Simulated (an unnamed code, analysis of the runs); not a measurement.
# Scatterers in a linear Pb chain, part 2 of 4

Which defect blocks the current most, and in which spin?

unnamed code; DFT LDA, plane waves, PAW; relaxation of a chain's period (the session's first sound run).

So far. Step 2 (Relaxation of atoms and period): The cell's length comes to 2.791 Å with no moment.

## (3) Bands of the perfect wire

This step: DFT LDA, plane waves, PAW; channels and complex bands of a perfect chain (unnamed code).

At the relaxed period the Bloch states of the perfect chain are found at each energy: those that move forward count the open channels, and those that decay describe how a disturbance dies away inside the wire itself. An energy step of 0.035 eV is under the 0.039 eV that the program asks for its thermal average at 300 K.

Contents of input.yaml:

```yaml
crystal:
  lattice:
    - [7.5, 0.0, 0.0]
    - [0.0, 7.5, 0.0]
    - [0.0, 0.0, 2.790779254]
  atoms:
    - { symbol: Pb, position: [0.5, 0.5, 0.0] }
kpoints:
  mp_grid: { grid: [1, 1, 29] }
scf:
  occupations: { method: fermi_dirac, width: 0.05 }
hamiltonian:
  xc: lda
output:
  transmission:
    e_range: [-2, 2]
    de: 0.035
    kmesh: [1, 1]
    reduced_basis: true
    leads: [[0, 0]]
```

Launch:

```console
$ dft run input.yaml --threads 4 --pin off --max-ram 8192MiB --backend cpu --events-out ev --progress --plain --runs-dir out
```

Numbers of over 12 decimals in the logs are rounded to 6 here.

What it wrote:

```text
[...]
Crystal: 1 atoms, lattice volume = 156.981 Å³
Basis set: ecut = 420 eV, 3129 PW (Γ)
Bands: 11, of which v1, the nominal top of the filled ones, is band 7 counted from 1 (6 counted from 0)
Symmetry: 16 space group operations
[...]
k-points: 15 of 29
[...]
SCF iter   1: F=—  HF=-11600.707679 eV  |F-HF|=—  |Δ(HF+E_count)|=         —  Δρ=2.48e-3  dr2=7.60e-3  ethr=1.77e-3  ⟨swp⟩=6.7  Hψ=1222  notcnv=0
[...]
SCF iter   6: F=-11600.707668 eV  HF=-11600.707668 eV  |F-HF|=1.43e-9  |Δ(HF+E_count)|=   1.29e-7  Δρ=1.74e-6  dr2=5.93e-9  ethr=7.14e-10  ⟨swp⟩=5.3  Hψ=687  notcnv=0
SCF 1 converged in 6 iterations: F = -11600.707668 eV  dr2 = 5.93e-9
[...]
transmission: 4 of 24 steps passed
transmission: 8 of 24 steps passed
[...]
transmission: 24 of 24 steps passed
SCF converged after 6 iterations
Free energy (F): -11600.707668 eV
[...]
Internal energy: -11600.697029 eV  (E = F + TS)
E sigma→0 (E₀):  -11600.702349 eV
Entropy (-TS):   -0.010640 eV (-10.640 meV/atom)
Fermi energy:    -1.529730 eV
[...]
--- Band table (eV; the first three rows and the last of 15) ---
  k-point 0: bands = [... 3 lower, -17.9464, -17.9464, -11.2771, -2.3162, -2.3162, 1.4076, 2.8839, 4.3068]
  k-point 1: bands = [... 3 lower, -17.9542, -17.9542, -11.2555, -2.2870, -2.2870, 1.4298, 2.9060, 4.3281]
  k-point 2: bands = [... 3 lower, -17.9772, -17.9772, -11.1902, -2.1998, -2.1998, 1.4962, 2.9725, 4.3919]
  k-point 14: bands = [... 3 lower, -18.1801, -17.6476, -6.7596, -3.9325, 1.6419, 1.6419, 5.4639, 5.4639]
--- Transmission ---
  basis      : 497 plane waves across, 4 finite elements along
  points     : 1, standing for a mesh of 1 x 1
  filling    : by the input's occupations and mesh, since the crystals that have channels conduct as metals do. If one of these is a semiconductor, that mesh has misplaced its level
  energies   : 115 from -2.000000 to 1.990000 eV about the Fermi level, 0.035000 eV apart; the leads are filled to 0.000000 eV, and channels, transmission and decay are at -0.005000 eV
  crystal 0  : Pb1, at the sites [0, 0], period 2.7908 Å: whole cells are its period
    offset         : up to 0.0000 Å between an atom of the period and one for which it stands
    filled         : 47.0 meV under the level at which it is neutral
    channels       : 3.000000e0 a spin
    conductance    : 4.1323e14 S/m² at 300 K; may be off by some 0.0 % by where its bands' edges are placed, 0.0 % from the distance to neutral
```

Run time: 8.5 s. Hardware: 4 threads of Arm Neoverse V1, shared host; peak memory 0.52 GiB; 30 s of CPU time.

This step gave:

```yaml
energy_at_zero_smearing: -11600.7023 eV
channels_at_the_energy_nearest_the_fermi_level_one_spin: 3
conductance_of_the_lead_as_this_run_defines_it: 3.000 G₀
band_gap: 0 eV
```

Table of open channels of the lead, one spin by energy, zero at the Fermi level:

energy (eV), open channels of the lead, one spin and a bar from the least value:
```
   -2.000       1.00 
   -1.790       1.00 
   -1.615       1.00 
   -1.405       1.00 
   -1.195       1.00 
   -0.985       1.00 
   -0.810       1.00 
   -0.600       3.00 ##############################
   -0.390       3.00 ##############################
   -0.215       3.00 ##############################
   -0.005       3.00 ##############################
    0.205       3.00 ##############################
    0.415       3.00 ##############################
    0.590       3.00 ##############################
    0.800       3.00 ##############################
    1.010       3.00 ##############################
    1.185       3.00 ##############################
    1.395       3.00 ##############################
    1.605       3.00 ##############################
    1.815       3.00 ##############################
```

The slowest values at each energy, most degenerate partners merged, listed up to 1.5 1/Å. The Im kz of the slowest decaying states by energy, zero at the Fermi level:

```tsv
energy (eV)	decay 1 (Å⁻¹)	decay 2 (Å⁻¹)	decay 3 (Å⁻¹)	decay 4 (Å⁻¹)
-2.0000	0.486	1.16	1.32	1.37
-1.7550	0.437	1.13	1.30	1.35
-1.5100	0.379	1.10	1.27	1.33
-1.2650	0.310	1.07	1.24	1.31
-0.9850	0.201	1.04	1.21	1.29
-0.7400	1.00	1.18	1.27	1.36
-0.4950	0.968	1.16	1.25	1.34
-0.2500	0.933	1.13	1.23	1.31
-0.0050	0.896	1.10	1.21	1.29
0.2400	0.858	1.07	1.19	1.26
0.4850	0.818	1.03	1.16	1.23
0.7650	0.770	0.996	1.14	1.20
1.0100	0.725	0.962	1.11	1.17
1.2550	0.677	0.927	1.09	1.14
1.5000	0.626	0.890	1.07	1.11
1.7450	0.570	0.852	1.04	1.08
```

By hand: the program gives 4.1323 × 10^14 S/m² over the cell's cross-section of 56.25 Å² = 5.625 × 10^-19 m², so one cell conducts 2.324 × 10^-4 S. Divided by G0 = 2e²/h = 7.748 × 10^-5 S this is 3.00 G0, a resistance of 4.30 kΩ.

At the computed energy nearest the Fermi level there are 3 channels a spin, and the thermal average gives 3.00 G₀.

## (4) The open system, spin none, start network

This step: DFT LDA, plane waves, PAW; transmission of a junction in a chain (unnamed code).

System of this step: linear Pb chain, one atom moved sideways, not relaxed. The cell holds 12 atoms: 12 Pb. Its edges and angles: a = 7.500 Å, b = 7.500 Å, c = 33.489 Å, α = 90.0°, β = 90.0°, γ = 90.0°. Regions: held atoms, 8 atoms (8 Pb); free atoms, 4 atoms (4 Pb). Vacuum lies along a and b. The structure's axis is c.

The cell is now read as a scatterer between two semi-infinite leads, named by two sites one period apart. The scattering states in its self-consistent potential are matched to the leads' states at each energy. One point across is taken, as for a wire in vacuum.

Contents of input.yaml:

```yaml
crystal:
  lattice:
    - [7.5, 0.0, 0.0]
    - [0.0, 7.5, 0.0]
    - [0.0, 0.0, 33.489351048]
  atoms:
    - { symbol: Pb, position: [0.5, 0.5, 0.0] }
    - { symbol: Pb, position: [0.5, 0.5, 0.083333333] }
    - { symbol: Pb, position: [0.5, 0.5, 0.166666667] }
    - { symbol: Pb, position: [0.5, 0.5, 0.25] }
    - { symbol: Pb, position: [0.5, 0.5, 0.333333333] }
    - { symbol: Pb, position: [0.5, 0.5, 0.416666667] }
    - { symbol: Pb, position: [0.66, 0.5, 0.5] }
    - { symbol: Pb, position: [0.5, 0.5, 0.583333333] }
    - { symbol: Pb, position: [0.5, 0.5, 0.666666667] }
    - { symbol: Pb, position: [0.5, 0.5, 0.75] }
    - { symbol: Pb, position: [0.5, 0.5, 0.833333333] }
    - { symbol: Pb, position: [0.5, 0.5, 0.916666667] }
kpoints:
  mp_grid: { grid: [1, 1, 4] }
scf:
  occupations: { method: fermi_dirac, width: 0.05 }
hamiltonian:
  xc: lda
output:
  transmission:
    e_range: [-2, 2]
    de: 0.035
    kmesh: [1, 1]
    reduced_basis: true
    leads: [[11, 0]]
  dos: { projected: true, e_range: [-4, 3] }
  write_potential: true
  write_density: true
  volumetric_format: npy
```

What it wrote:

```text
[...]
Crystal: 12 atoms, lattice volume = 1883.776 Å³
Basis set: ecut = 420 eV, 36863 PW (Γ)
Bands: 101, of which v1, the nominal top of the filled ones, is band 84 counted from 1 (83 counted from 0)
Symmetry: 4 space group operations
[...]
k-points: 3 of 4
[...]
SCF iter   1: F=—  HF=-139208.530473 eV  |F-HF|=—  |Δ(HF+E_count)|=         —  Δρ=2.89e-3  dr2=9.89e-1  ethr=1.77e-3  ⟨swp⟩=6.0  Hψ=1159  notcnv=0  defer=2
[...]
SCF iter   8: F=-139208.486043 eV  HF=-139208.486043 eV  |F-HF|=3.98e-8  |Δ(HF+E_count)|=   2.72e-8  Δρ=1.43e-6  dr2=7.48e-8  ethr=5.95e-11  ⟨swp⟩=13.3  Hψ=1382  notcnv=0
SCF 1 converged in 8 iterations: F = -139208.486043 eV  dr2 = 7.48e-8
[...]
transmission: 42 of 252 steps passed
transmission: 84 of 252 steps passed
[...]
transmission: 252 of 252 steps passed
WARN: The output density's exchange-correlation potential varies sharply where the density is thin. Do not read a vacuum level from v_tot or v_xc, or from such a field of the output density. On a cell that repeats whose density bears no net charge and no dipole along the vacuum's axis use v_es (v_loc + v_h of the components); under efield.dipole_correction with no amplitude use v_es + v_field, which holds any externa [...]
SCF converged after 8 iterations
Free energy (F): -139208.486043 eV
[...]
Internal energy: -139208.377212 eV  (E = F + TS)
E sigma→0 (E₀):  -139208.431627 eV
Entropy (-TS):   -0.108831 eV (-9.069 meV/atom)
Fermi energy:    -1.460991 eV
[...]
--- Band table (eV) ---
  k-point 0: bands = [... 80 lower, -1.9320, -1.6730, -1.6325, -1.6020, -1.5317, -1.1307, -1.0483, -0.8816, ... 13 higher]
  k-point 1: bands = [... 80 lower, -1.8931, -1.7766, -1.7620, -1.4545, -1.3723, -1.3287, -1.0822, -0.8294, ... 13 higher]
  k-point 2: bands = [... 80 lower, -1.9173, -1.8653, -1.6287, -1.5903, -1.2866, -1.2653, -1.1146, -0.9415, ... 13 higher]
--- Transmission ---
  basis      : 497 plane waves across, 42 finite elements along
  points     : 1, standing for a mesh of 1 x 1
[...]
crystal 0  : Pb1, at the sites [11, 0], period 2.7908 Å, over 30.70 Å; its Hamiltonian steps by up to 12.4 meV
[...]
filled         : 12.5 meV over the level at which it is neutral
    channels       : 3.000000e0 a spin
[...]
junction   : crystal 0 to crystal 0, 0.70 to 31.40 Å
    transmission   : 2.669234e0 a spin
    error estimate : 9.818016e-4 a spin from the reduction of the transverse basis, at the most 5.274303e-3 at -0.705000 eV
    conductance    : 3.6778e14 S/m² at 300 K (3.6781e14 on every other energy)
    error estimate : 0.0 % from the energy spacing and 0.0 % from band edges of the leads and from resonances (wavevectors taken as independent; lower de), 0.0 % from the reduction of the transverse basis, 0.4 % from the steps of its leads' Hamiltonians or their offsets (lay more layers), 0.2 % from the distance to neutral
    resistance     : 2.9910e-4 Ω µm² beyond half of each lead's own
```

Run time: 43 s. Hardware: 4 threads; peak memory 2.3 GiB.

Numbers from this step:

```yaml
energy_at_zero_smearing: -139208.4316 eV
transmission_at_the_energy_nearest_the_fermi_level_one_spin: 2.669
step_of_the_lead_s_hamiltonian: 12.4 meV
conductance_of_the_junction: 2.670 G₀
```

Table of transmission, one spin by energy, zero at the Fermi level:

energy (eV), transmission, one spin and a bar from the least value:
```
    -2.00       0.52 
    -1.90       0.53 
    -1.79       0.55 
    -1.69       0.56 
    -1.58       0.56 #
    -1.48       0.57 #
    -1.37       0.57 #
    -1.23       0.57 #
    -1.12       0.58 #
    -1.02       0.59 #
    -0.92       0.63 #
    -0.81       1.10 ########
    -0.70       1.66 ###############
    -0.60       1.94 ###################
    -0.49       2.15 ######################
    -0.39       2.33 ########################
    -0.28       2.46 ##########################
    -0.18       2.56 ###########################
    -0.07       2.63 ############################
    -0.01       2.67 #############################
     0.07       2.70 #############################
     0.17       2.73 #############################
     0.28       2.76 ##############################
     0.38       2.77 ##############################
     0.48       2.78 ##############################
     0.59       2.77 ##############################
     0.69       2.75 ##############################
     0.80       2.72 #############################
     0.91       2.67 #############################
     1.01       2.61 ############################
     1.11       2.54 ###########################
     1.22       2.46 ##########################
     1.36       2.36 ########################
     1.47       2.26 #######################
     1.57       2.20 ######################
     1.68       2.12 #####################
     1.78       2.05 ####################
     1.89       1.98 ###################
     1.99       1.91 ###################
```

The open channels of the lead, one spin by energy, zero at the Fermi level:

```tsv
energy (eV)	open channels of the lead, one spin
-2.000	1
-1.790	1
-1.615	1
-1.405	1
-1.195	1
-0.985	1
-0.810	3
-0.600	3
-0.390	3
-0.215	3
-0.005	3
0.205	3
0.415	3
0.590	3
0.800	3
1.010	3
1.185	3
1.395	3
1.605	3
1.815	3
```

Projected DOS an atom over height of the atomic layer and energy from the Fermi level. Layers: Pb Pb Pb Pb Pb Pb Pb Pb Pb Pb Pb Pb (hydrogen named only where alone); broadened by a Gaussian of 0.15 eV, since few k-points sample the long cell.

Ten even steps from '_' (0.00 states/eV) to '@' (2.25 states/eV), each cell a mean:
```
--::--::::--==--::::--::
==::====::==++==::====::
------==--==**==--==----
--==::==--==**==--==::==
==----==--==++==--==----
====++====++##++====++==
==++++==++**##**++==++++
****++++####**####++++**
@@%%%%@@@@##++##@@@@%%%%
########++==++==++######
............::..........
________________________
____........::........__
______..............____
......______________....
::::..................::
________________________
________________________
________________________
________________________
________________________
________________________
```
Columns: height of the atomic layer (Å) from 0 to 30.7; rows upwards: energy from the Fermi level (eV) from -3.98 to 1.47.

By hand: the program gives 3.6778 × 10^14 S/m² over the cell's cross-section of 56.25 Å² = 5.625 × 10^-19 m², so one cell conducts 2.069 × 10^-4 S. Divided by G0 = 2e²/h = 7.748 × 10^-5 S this is 2.67 G0, a resistance of 4.83 kΩ.

The conductance is 2.67 G₀, with 3 channels a spin open in the lead. The lead's Hamiltonian steps by 12.4 meV, which the program lets pass, though it counts in the error estimate.

## (5) Landauer integrals

This step: Landauer integrals over the computed T(E), interpolated linearly between its energies (analysis of the runs above).

Conductance and thermopower are moments of T(E) over the thermal window; sliding the window along E stands for a gate that leaves T(E) rigid.

Numbers from this step:

```yaml
conductance_at_300_k_interpolated_from_t_e: 2.670 G₀
thermopower_at_300_k: -1.251 μV/K
lorenz_number_over_l0: 0.9975
```

T(E) held rigid; rough near sharp steps of T(E). Table of conductance at 300 K by shift of the leads' level:

```tsv
shift of the leads' level (eV)	conductance at 300 K (G₀)
-1.65	0.557
-1.55	0.563
-1.45	0.567
-1.40	0.569
-1.30	0.572
-1.20	0.576
-1.10	0.584
-1.05	0.590
-0.95	0.623
-0.85	0.855
-0.75	1.43
-0.65	1.81
-0.60	1.93
-0.50	2.14
-0.40	2.31
-0.30	2.44
-0.20	2.54
-0.15	2.58
-0.05	2.65
0.05	2.69
0.15	2.73
0.20	2.74
0.30	2.76
0.40	2.77
0.50	2.78
0.60	2.77
0.65	2.76
0.75	2.73
0.85	2.70
0.95	2.64
1.05	2.58
1.10	2.55
1.20	2.48
1.30	2.40
1.40	2.32
1.45	2.28
1.55	2.21
1.65	2.14
```

T(E) held rigid; rough near sharp steps of T(E). The thermopower at 300 K by shift of the leads' level:

```tsv
shift of the leads' level (eV)	thermopower at 300 K (μV/K)
-1.6	-0.717
-1.4	-0.449
-1.2	-0.685
-1.0	-4.24
-0.8	-37.3
-0.6	-8.98
-0.4	-4.79
-0.2	-2.46
0.0	-1.25
0.2	-0.687
0.4	-0.227
0.6	0.370
0.8	1.06
1.0	1.71
1.2	2.18
1.4	2.58
1.6	2.32
```

The two levels move by half the bias each and T(E) is held rigid. Table of current from the zero-bias T(E) by bias:

```tsv
bias (V)	current from the zero-bias T(E) (μA)
0.000	0
0.100	20.7
0.200	41.3
0.300	61.9
0.400	82.5
0.500	103
0.600	123
0.700	143
0.800	163
0.900	183
1.000	202
1.100	221
1.200	239
1.300	257
1.400	274
1.500	291
1.600	307
1.700	321
1.800	334
1.900	347
2.000	360
```

By hand, Mott's formula: S = −(π²k²T/3e) d ln T/dE, and π²k²T/3e = 7.33 μV/K × eV at 300 K. The computed T is 2.63 at -0.075 eV and 2.70 at +0.065 eV, so d ln T/dE ≈ 0.172 per eV and S ≈ -1.26 μV/K, against -1.25 from the integrals.

The thermopower is -1.25 μV/K. The Lorenz ratio is 1.00, where the Wiedemann-Franz law gives 1. Moving the level by up to 0.1 eV either way gives -1.7 to -0.92 μV/K.

(Part 2 of 4 ends here.)

[Logs are printed without paths, hosts, clocks, repeated set-up lines and the standing remarks that a program may print on its own settings, such as how far it seeks lower states.]

[Hosts, paths, dates, database ids (printed as entryN), source tags and the programs' standing remarks are cut or masked in the printed files.]
